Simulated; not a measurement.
# What other settings do to the phonons of PtSe2 (model cell, started as fluorite)

Wanted: the effect of changed and faulty phonon settings on PtSe2 (model cell, started as fluorite).

Program: an electronic-structure code. Level of theory: DFT PBEsol, scalar-relativistic, plane waves, PAW. Results are calculated unless marked as measured.

Report form: the programs' logs are mostly left out.

The structure was built from a prototype and need not be the compound's stable phase.

**1. The starting structure**

It takes space group Fm-3m (No. 225, cubic). The conventional cell has a = 6.198 Å, b = 6.198 Å, c = 6.198 Å, α = 90.00°, β = 90.00°, γ = 90.00°. Pt has 8 Se at 2.68 Å nearest. Nearest to Se lie 4 Pt at 2.68 Å. Farther neighbours and most contacts between anions are not listed.

**2. Zone-centre response**

The cell comes from relaxations at this level that are not shown. The zone centre comes first: it holds the modes that light can see, as far as symmetry allows. No field response is asked, since the mesh shows no gap.

Contents of input.yaml:

```yaml
crystal:
  lattice:
    - [0.0, 3.0991644051, 3.0991644051]
    - [3.0991644051, 0.0, 3.0991644051]
    - [3.0991644051, 3.0991644051, 0.0]
  atoms:
    - { symbol: Pt, position: [0.0, 0.0, 0.0] }
    - { symbol: Se, position: [0.25, 0.25, 0.25] }
    - { symbol: Se, position: [0.75, 0.75, 0.75] }
kpoints:
  mp_grid: { grid: [12, 12, 12] }
hamiltonian:
  xc: pbesol
scf:
  occupations: { method: methfessel_paxton, width: 0.2 }
output:
  eigenvalues: true
phonons:
  method: dfpt
```

Started as:

```bash
dft run input.yaml --threads 4 --pin off --max-ram 7168MiB --backend cpu --events-out ev --progress --plain --runs-dir out
```

Wall time 26 s (4 threads of Arm Neoverse V1, shared host); peak memory 1.2 GiB.

This step gave:

```
volume per atom                                         : 19.84 Å³
gap on the k-mesh                                       : 0 eV
sum-rule residual before enforcement                    : 1.39e-4 eV/Å²
point group                                             : m-3m
highest optical mode at the zone centre (no LO-TO term) : 28.47 cm⁻¹
lowest optical zone-centre mode                         : -80.14 cm⁻¹
```

Patterns of degenerate modes are one choice out of their space. Modes at Γ, with each element's share of the kinetic energy (negative means imaginary):

| mode | frequency (cm⁻¹) | symmetry | Pt % | Se % |
| --- | --- | --- | --- | --- |
| 1 | -80.1 | T1u | 45 | 55 |
| 2 | -80.1 | T1u | 45 | 55 |
| 3 | -80.1 | T1u | 45 | 55 |
| 4 | 0.0 | acoustic | 55 | 45 |
| 5 | 0.0 | acoustic | 55 | 45 |
| 6 | 0.0 | acoustic | 55 | 45 |
| 7 | 28.5 | T2g | 0 | 100 |
| 8 | 28.5 | T2g | 0 | 100 |
| 9 | 28.5 | T2g | 0 | 100 |

Displacements in mode 3 (-80.1 cm⁻¹), the largest set to 1:
```
Pt1  0.00  0.00  0.81
Se2  0.00  0.00 -1.00
Se3  0.00  0.00 -1.00
```

Displacements in mode 8 (28.5 cm⁻¹), the largest set to 1:
```
Pt1  0.00  0.00  0.00
Se2  0.17  0.90 -1.00
Se3 -0.17 -0.90  1.00
```

Before it was imposed, the acoustic sum rule was missed by 1.4e-4 eV/Å². Small misses are needed for a sound result but don't prove that mesh and cutoff are converged. The lowest optical mode is imaginary, 80.1i cm⁻¹, so the energy falls along it.

**3. Phonons on a q mesh**

Stability and thermal properties need the whole zone. Linear response on a 4×4×4 q mesh gives force constants as far as a supercell of that size would.

input.yaml: that of step 2 with these lines changed.

```diff
@@ -19 +19,8 @@
   method: dfpt
+  qmesh: [4, 4, 4]
+  temperatures: { t_max: 1000, t_step: 50 }
+  qpath:
+    path:
+      - [[0.0, 0.0, 0.0], [0.5, 0.0, 0.5], [0.625, 0.25, 0.625]]
+      - [[0.375, 0.375, 0.75], [0.0, 0.0, 0.0], [0.5, 0.5, 0.5], [0.5, 0.25, 0.75], [0.5, 0.0, 0.5]]
+    npoints: 10
```

It took 26 min on 4 threads; peak memory 5 GiB; 1.7 h of CPU time.

Numbers from this step:

* lowest frequency on the path: -90.82 cm⁻¹
* highest frequency on the path or at a solved wavevector: 171.4 cm⁻¹
* lowest mode on the q mesh (acoustic modes at Γ apart): -90.04 cm⁻¹

Frequencies (cm⁻¹) solved at each irreducible wavevector; negative means imaginary. Frequencies by wavevector, by row:

| q in reciprocal lattice units | star | mode 1 | mode 2 | mode 3 | mode 4 | mode 5 | mode 6 | mode 7 | mode 8 | mode 9 |
| --- | --- | --- | --- | --- | --- | --- | --- | --- | --- | --- |
| 0 0 0 | 1 | -80.1 | -80.1 | -80.1 | 0 | 0 | 0 | 28.5 | 28.5 | 28.5 |
| 0 0 0.25 | 8 | -82.5 | -82.5 | -39.7 | -36.6 | -36.6 | 56 | 56 | 86.5 | 122 |
| 0 0 -0.5 | 4 | -82.6 | -82.6 | -3 | -3 | 44.9 | 62 | 62 | 133.3 | 144 |
| 0 0.25 0.25 | 6 | -85.6 | -85.6 | -36.3 | -36.3 | -24.2 | 81.7 | 103 | 103 | 113 |
| 0 0.25 -0.5 | 24 | -79.5 | -79 | -33.2 | 18.4 | 52.4 | 72 | 102.1 | 108.8 | 160.8 |
| 0 0.25 -0.25 | 12 | -90 | -66.9 | -43.9 | 26.4 | 42.2 | 64.8 | 83.1 | 108 | 153.6 |
| 0 -0.5 -0.5 | 3 | -81.4 | -81.4 | 17.4 | 17.4 | 23.8 | 84.5 | 121.6 | 121.6 | 171.4 |
| 0.25 -0.5 -0.25 | 6 | -86.2 | -1.8 | -1.8 | 1.2 | 59.4 | 59.9 | 59.9 | 114.2 | 169.7 |

Symmetry leaves 8 wavevectors to solve. The lowest mode among them, the acoustic zeros apart, lies at q = (0, 0.25, -0.25) and is imaginary, 90.0i cm⁻¹, so the energy falls along it.

**4. Test: the unrelaxed cell**

The change under test: the unrelaxed cell. Away from rest the second derivatives are not those of a minimum. Against the base run the input also has a 2×2×2 q mesh and a cap on SCF iterations.

input.yaml: that of step 3 with these lines changed.

```diff
@@ -2,5 +2,5 @@
   lattice:
-    - [0.0, 3.0991644051, 3.0991644051]
-    - [3.0991644051, 0.0, 3.0991644051]
-    - [3.0991644051, 3.0991644051, 0.0]
+    - [0.0, 3.09823, 3.09823]
+    - [3.09823, 0.0, 3.09823]
+    - [3.09823, 3.09823, 0.0]
   atoms:
@@ -15,2 +15,3 @@
   occupations: { method: methfessel_paxton, width: 0.2 }
+  max_iter: 80
 output:
@@ -19,3 +20,3 @@
   method: dfpt
-  qmesh: [4, 4, 4]
+  qmesh: [2, 2, 2]
   temperatures: { t_max: 1000, t_step: 50 }
```

Wall time 2.1 min (4 threads); peak memory 2.3 GiB; 8.3 min of CPU time.

The run finished. A setting was moved off its sound value on purpose, so it serves as a test and not as the result.

The fault put into the input: phonons at the unrelaxed input cell.

**5. Test: Methfessel-Paxton smearing 0.05 eV**

The change under test: Methfessel-Paxton smearing 0.05 eV. Smearing changes how the states near the Fermi level or the gap screen a displacement. Against the base run the input also has a 2×2×2 q mesh.

input.yaml, the sections that differ from step 4:

```yaml
crystal:
  lattice:
    - [0.0, 3.0991644051, 3.0991644051]
    - [3.0991644051, 0.0, 3.0991644051]
    - [3.0991644051, 3.0991644051, 0.0]
  atoms:
    - { symbol: Pt, position: [0.0, 0.0, 0.0] }
    - { symbol: Se, position: [0.25, 0.25, 0.25] }
    - { symbol: Se, position: [0.75, 0.75, 0.75] }
scf:
  occupations: { method: methfessel_paxton, width: 0.05 }
# kpoints, hamiltonian, output, phonons: as in step 4
```

The job ended after 2.1 min (4 threads; peak memory 2.2 GiB).

This step gave:

- sum-rule residual before enforcement: 1.19e-4 eV/Å²
- lowest frequency on the path: -109.6 cm⁻¹
- highest frequency on the path or at a solved wavevector: 198.8 cm⁻¹
- highest optical mode at the zone centre (no LO-TO term): -48.65 cm⁻¹
- lowest optical zone-centre mode: -109.7 cm⁻¹
- lowest mode on the q mesh (acoustic modes at Γ apart): -109.7 cm⁻¹

Frequencies (cm⁻¹) solved at each irreducible wavevector; negative means imaginary. Frequencies by wavevector, by row:

| q in reciprocal lattice units | star | mode 1 | mode 2 | mode 3 | mode 4 | mode 5 | mode 6 | mode 7 | mode 8 | mode 9 |
| --- | --- | --- | --- | --- | --- | --- | --- | --- | --- | --- |
| 0 0 0 | 1 | -109.7 | -109.7 | -109.7 | -48.6 | -48.6 | -48.6 | 0 | 0 | 0 |
| 0 0 -0.5 | 4 | -79.4 | -79.4 | -53.1 | -53.1 | 59.7 | 59.7 | 73.6 | 137.4 | 142.7 |
| 0 -0.5 -0.5 | 3 | -58.8 | -58.8 | 42.7 | 58.4 | 58.4 | 99 | 138.4 | 138.4 | 198.8 |

Patterns of degenerate modes are one choice out of their space. Modes at Γ, with each element's share of the kinetic energy (negative means imaginary):

| mode | frequency (cm⁻¹) | symmetry | Pt % | Se % |
| --- | --- | --- | --- | --- |
| 1 | -109.7 | T1u | 45 | 55 |
| 2 | -109.7 | T1u | 45 | 55 |
| 3 | -109.7 | T1u | 45 | 55 |
| 4 | -48.6 | T2g | 0 | 100 |
| 5 | -48.6 | T2g | 0 | 100 |
| 6 | -48.6 | T2g | 0 | 100 |
| 7 | 0.0 | acoustic | 55 | 45 |
| 8 | 0.0 | acoustic | 55 | 45 |
| 9 | 0.0 | acoustic | 55 | 45 |

Displacements in mode 1 (-109.7 cm⁻¹), the largest set to 1:
```
Pt1  0.00  0.24  0.81
Se2  0.00 -0.30 -1.00
Se3  0.00 -0.30 -1.00
```

Displacements in mode 5 (-48.6 cm⁻¹), the largest set to 1:
```
Pt1  0.00  0.00  0.00
Se2  1.00  0.68 -0.08
Se3 -1.00 -0.68  0.08
```

With Methfessel-Paxton smearing 0.05 eV the modes at Γ move by up to 77.1 cm⁻¹.

**6. Test: Gaussian smearing 0.3 eV**

The change under test: Gaussian smearing 0.3 eV. Smearing changes how the states near the Fermi level or the gap screen a displacement. Against the base run the input also has a 2×2×2 q mesh.

input.yaml: that of step 5 with these lines changed.

```diff
@@ -14,3 +14,3 @@
 scf:
-  occupations: { method: methfessel_paxton, width: 0.05 }
+  occupations: { method: gaussian, width: 0.3 }
 output:
```

The job ended after 2.2 min (4 threads; peak memory 2.3 GiB).

This step gave:

```yaml
sum_rule_residual_before_enforcement: 1.06e-4 eV/Å²
lowest_frequency_on_the_path: -66.54 cm⁻¹
highest_frequency_on_the_path_or_at_a_solved_wavevector: 185.4 cm⁻¹
highest_optical_mode_at_the_zone_centre_no_lo_to_term: 90.33 cm⁻¹
lowest_optical_zone_centre_mode: -20.34 cm⁻¹
lowest_mode_on_the_q_mesh_acoustic_modes_at_gamma_apart: -66.54 cm⁻¹
```

Frequencies (cm⁻¹) solved at each irreducible wavevector; negative means imaginary. Frequencies by wavevector, by row:

| q in reciprocal lattice units | star | mode 1 | mode 2 | mode 3 | mode 4 | mode 5 | mode 6 | mode 7 | mode 8 | mode 9 |
| --- | --- | --- | --- | --- | --- | --- | --- | --- | --- | --- |
| 0 0 0 | 1 | -20.3 | -20.3 | -20.3 | 0 | 0 | 0 | 90.3 | 90.3 | 90.3 |
| 0 0 -0.5 | 4 | -14.4 | -14.4 | 67.5 | 72.1 | 72.1 | 74.7 | 74.7 | 134.9 | 145.2 |
| 0 -0.5 -0.5 | 3 | -66.5 | -66.5 | 37.4 | 52.1 | 52.1 | 89.3 | 140.8 | 140.8 | 185.4 |

Patterns of degenerate modes are one choice out of their space. The modes at Γ (shares of kinetic energy by element, %) (negative means imaginary):

| mode | frequency (cm⁻¹) | symmetry | Pt % | Se % |
| --- | --- | --- | --- | --- |
| 1 | -20.3 | T1u | 45 | 55 |
| 2 | -20.3 | T1u | 45 | 55 |
| 3 | -20.3 | T1u | 45 | 55 |
| 4 | 0.0 | acoustic | 55 | 45 |
| 5 | 0.0 | acoustic | 55 | 45 |
| 6 | 0.0 | acoustic | 55 | 45 |
| 7 | 90.3 | T2g | 0 | 100 |
| 8 | 90.3 | T2g | 0 | 100 |
| 9 | 90.3 | T2g | 0 | 100 |

Displacements in mode 1 (-20.3 cm⁻¹), the largest set to 1:
```
Pt1  0.40  0.81  0.58
Se2 -0.50 -1.00 -0.72
Se3 -0.50 -1.00 -0.72
```

Displacements in mode 7 (90.3 cm⁻¹), the largest set to 1:
```
Pt1  0.00  0.00  0.00
Se2  0.08 -0.06 -1.00
Se3 -0.08  0.06  1.00
```

With Gaussian smearing 0.3 eV the modes at Γ move by up to 61.9 cm⁻¹.

For the highest frequency on the path or at a solved wavevector, step 5 gave 199 cm⁻¹; this run, with occupations Gaussian and smearing width 0.3 eV, gives 185 cm⁻¹ (-7 %).

**7. Summary of results**

```
highest optical mode at the zone centre (no LO-TO term), base                               : 28.5 cm⁻¹
lowest optical zone-centre mode, base                                                       : -80.1 cm⁻¹
highest optical mode at the zone centre (no LO-TO term), Methfessel-Paxton smearing 0.05 eV : -48.6 cm⁻¹
lowest optical zone-centre mode, Methfessel-Paxton smearing 0.05 eV                         : -110 cm⁻¹
highest optical mode at the zone centre (no LO-TO term), Gaussian smearing 0.3 eV           : 90.3 cm⁻¹
lowest optical zone-centre mode, Gaussian smearing 0.3 eV                                   : -20.3 cm⁻¹
```

What this shows: Of the tests that ran, the largest move (77.1 cm⁻¹) comes with Methfessel-Paxton smearing 0.05 eV. With the unrelaxed cell the modes at Γ move by up to 0.7 cm⁻¹, so here the doubtful setting does no harm at these points. With Methfessel-Paxton smearing 0.05 eV the modes at Γ move by up to 77.1 cm⁻¹. With Gaussian smearing 0.3 eV the modes at Γ move by up to 61.9 cm⁻¹. The base run itself has imaginary modes: it ran to its end, but the structure is not a minimum. With no gap, or one that is small against the smearing, the frequencies hang on the k mesh and the smearing, most of all near Kohn anomalies. A semilocal functional can close a gap that the real compound would have, so the metallic treatment may be an artefact of the level. Spin-orbit coupling is left out, which can matter for the heavy elements here. A phonon run warned that its eigensolver left some bands unconverged in a pass. The starting cell was built on a prototype and not taken from a measurement, so the phase need not exist. These are harmonic frequencies at zero temperature: anharmonic shifts, linewidths and thermal expansion are left out.

[Logs are printed without paths, hosts, clocks, repeated set-up lines and the standing remarks that a program may print on its own settings, such as how far it seeks lower states.]

[Hosts, paths, dates, database ids (printed as entryN), source tags and the programs' standing remarks are cut or masked in the printed files.]
